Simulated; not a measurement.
**In2S2 monolayer in a perpendicular field**

Wanted: the out-of-plane response of the In2S2 monolayer. A positive field points along +c.

Method: plane-wave DFT, PBE-D3(BJ), built-in PAW.

### Step 1. The starting structure

The cell holds 4 atoms: 2 S and 2 In. Cell: a = 3.900 Å, b = 3.900 Å, c = 41.013 Å, α = 90.0°, β = 90.0°, γ = 120.0°. Vacuum lies along c.

### Step 2. Relaxation

The starting cell is a guess, so the in-plane lattice and the atoms are relaxed first, with the slab cut off from its images along the normal.

File input.yaml:

```yaml
crystal:
  lattice:
    - [3.9, 0.0, 0.0]
    - [-1.95, 3.3774990748, 0.0]
    - [0.0, 0.0, 41.0125560965]
  atoms:
    - { symbol: S, position: [0.3333333333, 0.6666666667, 0.4388899818] }
    - { symbol: In, position: [0.0, 0.0, 0.465376457] }
    - { symbol: In, position: [0.0, 0.0, 0.534623543] }
    - { symbol: S, position: [0.3333333333, 0.6666666667, 0.5611100182] }
  periodic: [true, true, false]
kpoints:
  mp_grid: { grid: [12, 12, 1] }
hamiltonian:
  xc: pbe
  dispersion: d3bj
scf:
  occupations: { method: fermi_dirac, width: 0.05 }
  convergence: { dr2_threshold: 1.0e-09 }
relax:
  f_tol: 0.004
  max_steps: 90
  cell: {}
output:
  write_potential: true
  write_density: true
  volumetric_format: npy
```

Launch:

```console
> dft run input.yaml --threads 2 --pin off --max-ram 3072MiB --backend cpu --events-out ev --progress --plain --runs-dir out
```

Numbers of over 12 decimals in the logs are rounded to 6 here.

The log of the run:

```text
Warning: relax.cell: scf.convergence.dr2_threshold = 1e-9 eV is looser than the 1.77480525013e-10 eV advised for a relaxation that steers and ends on the stress (1e-10 eV for each atom of the cell: 4, times the square of relax.cell.stress_2d_tol = 0.05 N/m over 15.0 Å (the atoms' height at the walk's start and 5 Å past either face), 3.331e-2 GPa, over a crystal's default 0.05). What an SCF threshold leaves in a stress goes as its square root, and in the free energy as the threshold itself, and one threshold admits the most on a small cell: [figures from the program's tests cut] Set scf.convergence.dr2_threshold to 1.77480525013e-10 eV or tighter. [rest of the remark cut]
Engine: dft, x86_64-unknown-linux-gnu
Pseudopotentials: kind: paw
Pseudopotential: S, paw, valence charge 6, recommended cutoff 420 eV (normal), S.paw
Pseudopotential: In, paw, valence charge 13, recommended cutoff 420 eV (normal), In.paw
Functional definition: PBE
  parameter kappa = 0.804
  parameter beta = 0.066725
  exchange = pbe_x(kappa = kappa, mu = beta*pi^2/3)
  correlation = pbe_c(beta = beta)
Crystal: 4 atoms, lattice volume = 540.227 Å³
Basis set: ecut = 420 eV, 10709 PW (Γ), exchange–correlation on 54×54×576 points (8 copies of the dense FFT grid, shifted against one another)
Bands: 23, of which v1, the nominal top of the filled ones, is band 19 counted from 1 (18 counted from 0)
Symmetry: 12 space group operations
Space group: P-6m2 (ITA 187), of the structure as read, at distance tolerance 8.1e-5 Å
k-points: 19 of 144 (time reversal used)
Non-local potential: S, projectors of the file, l = 0: 2, l = 1: 2, l = 2: 2
Non-local potential: In, projectors of the file, l = 0: 2, l = 1: 2, l = 2: 2, l = 3: 2
PAW form: soft (Blöchl's): semilocal exchange-correlation on the pseudo side does not see the compensation charge
PAW one-centre angular grid: S, 110 points (default); XC on 64 Gauss nodes
PAW one-centre angular grid: In, 590 points (default); XC on 64 Gauss nodes
Initial density: superposition of atomic densities (neutral atoms: chi_scale 0, normalization atom), corrected by the library's trained network
Initial wavefunctions: pseudopotential atomic-orbital guess
Functional: x = pbe(κ = 0.804, μ = 0.219515), c = pbe(β = 0.066725)
SCF iter   1: F=—  HF=-13002.707054 eV  |F-HF|=—  |Δ(HF+E_count)|=         —  Δρ=9.43e-4  dr2=9.23e-3  ethr=1.77e-3  ⟨swp⟩=12.5  Hψ=3259  notcnv=0
preconditioner: auto → Resta (q_TF=auto, 1.753 Å⁻¹)  ε∞=1.5  [insulator: Δε(μ)=1.500 eV  Ē_g=13.478 eV  σ=0.050 eV  W_gap=1.00  n_scr=22 (ndim 8)  ℏωp=9.8 eV  f_vac=0.783  D(μ)=0.00/eV (n_scr^D=0)  ε∞_Penn≈1.5  vacuum switching on, ρ_ref=1.3e-2 e/Å³]
SCF iter   2: F=—  HF=-13002.707087 eV  |F-HF|=—  |Δ(HF+E_count)|=   3.25e-5  Δρ=3.34e-4  dr2=2.54e-3  ethr=2.43e-5  ⟨swp⟩=3.6  Hψ=1378  notcnv=0
SCF iter   3: F=—  HF=-13002.706996 eV  |F-HF|=—  |Δ(HF+E_count)|=   9.08e-5  Δρ=1.98e-4  dr2=3.21e-4  ethr=6.69e-6  ⟨swp⟩=3.5  Hψ=861  notcnv=0
SCF iter   4: F=—  HF=-13002.707364 eV  |F-HF|=—  |Δ(HF+E_count)|=   3.68e-4  Δρ=7.58e-5  dr2=3.90e-5  ethr=8.46e-7  ⟨swp⟩=3.3  Hψ=921  notcnv=0
SCF iter   5: F=—  HF=-13002.707456 eV  |F-HF|=—  |Δ(HF+E_count)|=   9.19e-5  Δρ=1.89e-5  dr2=2.24e-6  ethr=1.03e-7  ⟨swp⟩=2.7  Hψ=726  notcnv=0
SCF iter   6: F=—  HF=-13002.707542 eV  |F-HF|=—  |Δ(HF+E_count)|=   8.60e-5  Δρ=3.90e-6  dr2=7.07e-8  ethr=5.89e-9  ⟨swp⟩=3.2  Hψ=920  notcnv=0
SCF iter   7: F=—  HF=-13002.707542 eV  |F-HF|=—  |Δ(HF+E_count)|=   1.32e-7  Δρ=5.17e-7  dr2=1.51e-9  ethr=1.86e-10  ⟨swp⟩=3.0  Hψ=952  notcnv=0
SCF iter   8: F=-13002.707542 eV  HF=-13002.707542 eV  |F-HF|=7.86e-10  |Δ(HF+E_count)|=   6.85e-9  Δρ=1.55e-7  dr2=1.52e-10  ethr=2.63e-12  ⟨swp⟩=12.0  Hψ=3763  notcnv=0
SCF 1 converged in 8 iterations: F = -13002.707542 eV  dr2 = 1.52e-10
  greatest PAW one-centre occupation: 0.982 electrons in one spin orbital (limit 2), on the In atom at site 2 (counted from 0), in its partial waves of l = 2
relax step   1: F+E_penalty+E_count = -13002.70754221 eV  Δ(F+E_penalty+E_count) = +0.000e0 eV  max|allowed force component| = 7.863e-1 eV/Å  Δτ_max = 0.0000 Å  P = +1.426 N/m  Ω = 540.227 Å³  fix = [c, alpha, beta]  reactions: c +0.000 N/m  (8 SCF iters, accepted)
Crystal: 4 atoms, lattice volume = 532.849 Å³
Basis set: ecut = 420 eV, 10517 PW (Γ), exchange–correlation on 54×54×576 points (8 copies of the dense FFT grid, shifted against one another)
Initial density: handed on by an earlier stage of this run
Initial wavefunctions: those handed on with the density
iter 1 solved again at ethr=1.54e-4 eV; its pass at ethr=3.10e-3 eV (dr2=5.84e-2 eV) is discarded
SCF iter   1: F=—  HF=-13002.737920 eV  |F-HF|=—  |Δ(HF+E_count)|=         —  Δρ=2.50e-3  dr2=5.86e-2  ethr=1.54e-4  ⟨swp⟩=2.3  Hψ=3680  notcnv=0
preconditioner: auto → Resta (q_TF=auto, 1.757 Å⁻¹)  ε∞=1.6  [insulator: Δε(μ)=1.997 eV  Ē_g=13.333 eV  σ=0.050 eV  W_gap=1.00  n_scr=22 (ndim 8)  ℏωp=9.9 eV  f_vac=0.781  D(μ)=0.00/eV (n_scr^D=0)  ε∞_Penn≈1.6  vacuum switching on, ρ_ref=1.3e-2 e/Å³]
SCF iter   2: F=—  HF=-13002.725561 eV  |F-HF|=—  |Δ(HF+E_count)|=   1.24e-2  Δρ=1.54e-3  dr2=2.23e-2  ethr=1.54e-4  ⟨swp⟩=3.8  Hψ=977  notcnv=0
SCF iter   3: F=—  HF=-13002.721801 eV  |F-HF|=—  |Δ(HF+E_count)|=   3.76e-3  Δρ=6.71e-4  dr2=4.97e-3  ethr=5.87e-5  ⟨swp⟩=3.9  Hψ=1029  notcnv=0
SCF iter   4: F=—  HF=-13002.720959 eV  |F-HF|=—  |Δ(HF+E_count)|=   8.42e-4  Δρ=3.20e-4  dr2=8.81e-4  ethr=1.31e-5  ⟨swp⟩=2.3  Hψ=727  notcnv=0
SCF iter   5: F=—  HF=-13002.720820 eV  |F-HF|=—  |Δ(HF+E_count)|=   1.39e-4  Δρ=7.18e-5  dr2=3.34e-5  ethr=2.32e-6  ⟨swp⟩=2.7  Hψ=796  notcnv=0
SCF iter   6: F=—  HF=-13002.720841 eV  |F-HF|=—  |Δ(HF+E_count)|=   2.10e-5  Δρ=9.20e-6  dr2=8.34e-7  ethr=8.80e-8  ⟨swp⟩=2.7  Hψ=901  notcnv=0
SCF iter   7: F=—  HF=-13002.720916 eV  |F-HF|=—  |Δ(HF+E_count)|=   7.55e-5  Δρ=2.32e-6  dr2=3.22e-8  ethr=2.19e-9  ⟨swp⟩=3.1  Hψ=987  notcnv=0
SCF iter   8: F=—  HF=-13002.720916 eV  |F-HF|=—  |Δ(HF+E_count)|=   2.69e-8  Δρ=5.71e-7  dr2=1.84e-9  ethr=8.48e-11  ⟨swp⟩=3.3  Hψ=1072  notcnv=0
SCF iter   9: F=-13002.720916 eV  HF=-13002.720916 eV  |F-HF|=1.09e-11  |Δ(HF+E_count)|=  4.07e-10  Δρ=1.37e-7  dr2=8.39e-11  ethr=2.63e-12  ⟨swp⟩=10.6  Hψ=3536  notcnv=0
SCF 2 converged in 9 iterations: F = -13002.720916 eV  dr2 = 8.39e-11
relax step   2: F+E_penalty+E_count = -13002.72091630 eV  Δ(F+E_penalty+E_count) = -1.337e-2 eV  max|allowed force component| = 9.980e-1 eV/Å  Δτ_max = 0.0795 Å  P = -0.833 N/m  Ω = 532.849 Å³  energy of the carried Pulay correction = +3.032e-4 eV  fix = [c, alpha, beta]  reactions: c +0.000 N/m  (9 SCF iters, accepted)
Crystal: 4 atoms, lattice volume = 534.077 Å³
Basis set: ecut = 420 eV, 10553 PW (Γ), exchange–correlation on 54×54×576 points (8 copies of the dense FFT grid, shifted against one another)
iter 1 solved again at ethr=2.42e-5 eV; its pass at ethr=3.10e-3 eV (dr2=9.21e-3 eV) is discarded
SCF iter   1: F=—  HF=-13002.774821 eV  |F-HF|=—  |Δ(HF+E_count)|=         —  Δρ=1.82e-3  dr2=9.20e-3  ethr=2.42e-5  ⟨swp⟩=3.2  Hψ=3651  notcnv=0
preconditioner: auto → Resta (q_TF=auto, 1.756 Å⁻¹)  ε∞=1.5  [insulator: Δε(μ)=1.851 eV  Ē_g=13.367 eV  σ=0.050 eV  W_gap=1.00  n_scr=22 (ndim 8)  ℏωp=9.9 eV  f_vac=0.780  D(μ)=0.00/eV (n_scr^D=0)  ε∞_Penn≈1.5  vacuum switching on, ρ_ref=1.3e-2 e/Å³]
SCF iter   2: F=—  HF=-13002.772284 eV  |F-HF|=—  |Δ(HF+E_count)|=   2.54e-3  Δρ=7.92e-4  dr2=1.83e-3  ethr=2.42e-5  ⟨swp⟩=2.6  Hψ=821  notcnv=0
SCF iter   3: F=—  HF=-13002.772170 eV  |F-HF|=—  |Δ(HF+E_count)|=   1.14e-4  Δρ=2.03e-4  dr2=7.57e-4  ethr=4.82e-6  ⟨swp⟩=3.1  Hψ=909  notcnv=0
SCF iter   4: F=—  HF=-13002.772049 eV  |F-HF|=—  |Δ(HF+E_count)|=   1.21e-4  Δρ=8.40e-5  dr2=9.67e-5  ethr=1.99e-6  ⟨swp⟩=3.1  Hψ=796  notcnv=0
SCF iter   5: F=—  HF=-13002.771985 eV  |F-HF|=—  |Δ(HF+E_count)|=   6.37e-5  Δρ=2.75e-5  dr2=4.57e-6  ethr=2.55e-7  ⟨swp⟩=3.1  Hψ=851  notcnv=0
SCF iter   6: F=—  HF=-13002.771986 eV  |F-HF|=—  |Δ(HF+E_count)|=   8.74e-7  Δρ=5.79e-6  dr2=1.87e-7  ethr=1.20e-8  ⟨swp⟩=3.0  Hψ=961  notcnv=0
SCF iter   7: F=—  HF=-13002.772065 eV  |F-HF|=—  |Δ(HF+E_count)|=   7.86e-5  Δρ=1.39e-6  dr2=9.26e-9  ethr=4.91e-10  ⟨swp⟩=3.1  Hψ=996  notcnv=0
SCF iter   8: F=-13002.772065 eV  HF=-13002.772065 eV  |F-HF|=3.13e-10  |Δ(HF+E_count)|=   1.33e-8  Δρ=3.15e-7  dr2=6.34e-10  ethr=2.63e-12  ⟨swp⟩=11.8  Hψ=3901  notcnv=0
SCF 3 converged in 8 iterations: F = -13002.772065 eV  dr2 = 6.34e-10
  greatest PAW one-centre occupation: 0.982 electrons in one spin orbital (limit 2), on the In atom at site 1 (counted from 0), in its partial waves of l = 2
relax step   3: F+E_penalty+E_count = -13002.77206478 eV  Δ(F+E_penalty+E_count) = -5.115e-2 eV  max|allowed force component| = 4.959e-2 eV/Å  Δτ_max = 0.0644 Å  P = -0.091 N/m  Ω = 534.077 Å³  energy of the carried Pulay correction = +2.525e-4 eV  fix = [c, alpha, beta]  reactions: c +0.000 N/m  (8 SCF iters, accepted)
[...]
relax step   4: F+E_penalty+E_count = -13002.77244057 eV  Δ(F+E_penalty+E_count) = -3.758e-4 eV  max|allowed force component| = 8.963e-3 eV/Å  Δτ_max = 0.0046 Å  P = -0.046 N/m  Ω = 533.535 Å³  energy of the carried Pulay correction = +2.748e-4 eV  fix = [c, alpha, beta]  reactions: c +0.000 N/m  (7 SCF iters, accepted)
[...]
relax step   5: F+E_penalty+E_count = -13002.77248822 eV  Δ(F+E_penalty+E_count) = -4.764e-5 eV  max|allowed force component| = 2.282e-3 eV/Å  Δτ_max = 0.0012 Å  P = -0.014 N/m  Ω = 533.087 Å³  energy of the carried Pulay correction = +2.934e-4 eV  fix = [c, alpha, beta]  reactions: c +0.000 N/m  (6 SCF iters, accepted)
Initial wavefunctions: pseudopotential atomic-orbital guess (no wavefunctions were taken with the density)
iter 1 solved again at ethr=1.62e-7 eV; its pass at ethr=3.10e-3 eV (dr2=6.17e-5 eV) is discarded
SCF iter   1: F=—  HF=-13002.772174 eV  |F-HF|=—  |Δ(HF+E_count)|=         —  Δρ=8.88e-6  dr2=7.30e-8  ethr=1.62e-7  ⟨swp⟩=5.2  Hψ=5357  notcnv=0
SCF iter   2: F=—  HF=-13002.772210 eV  |F-HF|=—  |Δ(HF+E_count)|=   3.59e-5  Δρ=4.12e-6  dr2=1.51e-8  ethr=1.92e-10  ⟨swp⟩=4.2  Hψ=1441  notcnv=0
SCF iter   3: F=—  HF=-13002.772210 eV  |F-HF|=—  |Δ(HF+E_count)|=   2.04e-8  Δρ=7.67e-7  dr2=1.73e-9  ethr=3.98e-11  ⟨swp⟩=2.4  Hψ=855  notcnv=0
SCF iter   4: F=—  HF=-13002.772210 eV  |F-HF|=—  |Δ(HF+E_count)|=  7.62e-10  Δρ=2.78e-7  dr2=1.74e-9  ethr=2.63e-12  ⟨swp⟩=17.1  Hψ=4156  notcnv=0
SCF iter   5: F=-13002.772210 eV  HF=-13002.772210 eV  |F-HF|=8.91e-11  |Δ(HF+E_count)|=  3.13e-10  Δρ=6.98e-8  dr2=1.34e-11  ethr=2.63e-12  ⟨swp⟩=7.1  Hψ=2963  notcnv=0
SCF 6 converged in 5 iterations: F = -13002.772210 eV  dr2 = 1.34e-11
relax step   6: F+E_penalty+E_count = -13002.77221025 eV  Δ(F+E_penalty+E_count) = +2.780e-4 eV  max|allowed force component| = 2.217e-3 eV/Å  Δτ_max = 0.0000 Å  P = -0.015 N/m  Ω = 533.087 Å³  fix = [c, alpha, beta]  reactions: c +0.000 N/m  stress off target by 1.52e-2 N/m on what of the cell is left free  SCF on the basis re-selected at this cell (its energy is not comparable with the rows above)  (5 SCF iters)
basis re-selected at this cell: Δ(F+E_penalty+E_count) = +2.780e-4 eV, ΔP = -0.001 N/m vs the last step (what re-selecting the basis moved, of the pressure what is left beyond the Pulay correction that the steps carried, after the strain that the cell walked since its last selection, with what the two solves' SCF thresholds leave and, on support functions, any second-order correction that the steps lacked; it is no m [...]
WARN: The output density's exchange-correlation potential varies sharply where the density is thin. Do not read a vacuum level from v_tot or v_xc, or from such a field of the output density. On a cell that repeats whose density bears no net charge and no dipole along the vacuum's axis use v_es (v_loc + v_h of the components); under efield.dipole_correction with no amplitude use v_es + v_field, which holds any externa [...]
SCF converged after 5 iterations
Free energy (F): -13002.772210 eV
Harris-Foulkes:  -13002.772210 eV  (|F-HF|=8.91e-11)
Internal energy: -13002.772210 eV  (E = F + TS)
E sigma→0 (E₀):  -13002.772210 eV
Fermi energy:    -5.396349 eV
--- Per-component energies (eV) ---
  E_band       = -596.391086
  E_kinetic    = 697.959787
  E_local      = -83530.250509  (includes V_loc(G=0)·N_el)
  E_nonlocal   = 792.337426
  E_hartree    = 41216.989348
  E_xc         = -623.436013
  E_vxc        = -371.624743  (∫ρ·V_xc dr)
  E_paw        = -9511.870153  (= ΣΔE_a)
  E_vpaw       = -618.791507  (= ΣTr[D̂ρ^β])
  E_aug_tail   = 0.000055  (compensation charges beyond the density's cutoff)
  E_ewald      = 37956.337110
  E_disp       = -0.839262  (pairwise vdW)
  E_smearing   = -0.000000  (= −TS)
  E_closure    = -0.000000  (closes the sum)
  Σ components = -13002.772210   (vs F -13002.772210, Δ=0.00e0)
--- Forces (eV/Å), atoms counted from 1 ---
  atom   1  S      0.00000000     0.00000000     0.00082428
  atom   2  In     0.00000000    -0.00000000    -0.00221669
  atom   3  In     0.00000000    -0.00000000     0.00221669
  atom   4  S      0.00000000     0.00000000    -0.00082428
  max |Σ_I F_I| component: 6.48e-17 eV/Å
--- 2D stress c σ (N/m, compression-positive) ---
       -0.015208       0.000000       0.000000
        0.000000      -0.015208       0.000000
        0.000000       0.000000       0.000000
  P = ½ c Tr σ = -0.0152 N/m
--- Band table (eV; the first three rows and the last of 19) ---
  k-point 0: bands = [... 15 lower, -7.1219, -7.0604, -7.0604, -6.4957, -4.5505, -3.1145, -0.7848, -0.7848]
  k-point 1: bands = [... 15 lower, -7.4063, -7.2016, -7.1315, -6.4496, -4.2351, -2.7767, -1.2219, -0.7207]
  k-point 2: bands = [... 15 lower, -7.9841, -7.4077, -7.3159, -6.4106, -3.7018, -2.4529, -1.6399, -0.6926]
  k-point 18: bands = [... 15 lower, -9.3541, -8.1910, -7.7818, -7.2973, -3.6789, -2.8683, -2.1426, -1.0973]
--- Relaxed structure (5 steps of the walk, 5 accepted, 1 SCFs on fresh bases) ---
  F+E_penalty+E_count = -13002.77221025 eV   max|allowed force component| = 2.217e-3 eV/Å   (the final SCF, on the basis selected at the relaxed cell)
  cell:  # Å, volume = 533.0866 Å³
    - [3.874139, 0.0, 0.0]
    - [-1.937069, 3.355103, 0.0]
    - [0.0, 0.0, 41.0125560965]
  atoms:
    - { symbol: S, position: [0.333333, 0.666667, 0.436757] }
    - { symbol: In, position: [0.0, -3.700743415524894e-17, 0.465884] }
    - { symbol: In, position: [0.0, -3.700743415524894e-17, 0.534116] }
    - { symbol: S, position: [0.333333, 0.666667, 0.563243] }
```

Elapsed: 39 s, on 2 threads of Intel Xeon 6975P-C (Granite Rapids), shared host; peak memory 0.8 GiB.

Relaxation path:

```csv
step,energy less that of the first step (eV),largest force component (eV/Å),volume (Å³)
1,0.0000,0.7863,540.23
2,-0.0134,0.9980,532.85
3,-0.0645,0.0496,534.08
4,-0.0649,0.0090,533.54
5,-0.0649,0.0023,533.09
6*,-0.0647,0.0022,533.09
```

Relaxation steps marked * repeat the geometry before them on a plane-wave basis chosen anew for their cell, so energy and pressure can jump there.

Forces are held to the 12 operations that the run works with; a distortion that breaks them can't arise in this run.

```
cell as run  before  after  change
      a (Å)   3.900  3.874  -0.7 %
      b (Å)   3.900  3.874  -0.7 %
```

The atoms that moved most (Å, along periodic axes as changes of fractional coordinates times the final cell, across vacuum about the mean position):

```
atom     dx     dy      dz  length
  S1  0.000  0.000  -0.087   0.087
  S4  0.000  0.000   0.087   0.087
 In2  0.000  0.000   0.021   0.021
 In3  0.000  0.000  -0.021   0.021
```

The relaxed structure:

```xyz
4
Lattice="3.8741 0.0000 0.0000 -1.9371 3.3551 0.0000 0.0000 0.0000 41.0126" Properties=species:S:1:pos:R:3
S     0.0000    2.2367   17.9125
In    0.0000    0.0000   19.1071
In    0.0000    0.0000   21.9055
S     0.0000    2.2367   23.1001
```

This step gave:

```yaml
gap_on_the_k_mesh: 1.860 eV
```

The lattice constant a goes from 3.900 to 3.874 Å.

[end of part 1 of 2]

[Logs are printed without paths, hosts, clocks, repeated set-up lines and the standing remarks that a program may print on its own settings, such as how far it seeks lower states.]

[Hosts, paths, dates, database ids (printed as entryN), source tags and the programs' standing remarks are cut or masked in the printed files.]

[Maps of the electrostatic potential energy from the program leave out the sawtooth potential of an applied field or a dipole correction, so their vacuum need not be flat; planar profiles and work functions include it.]
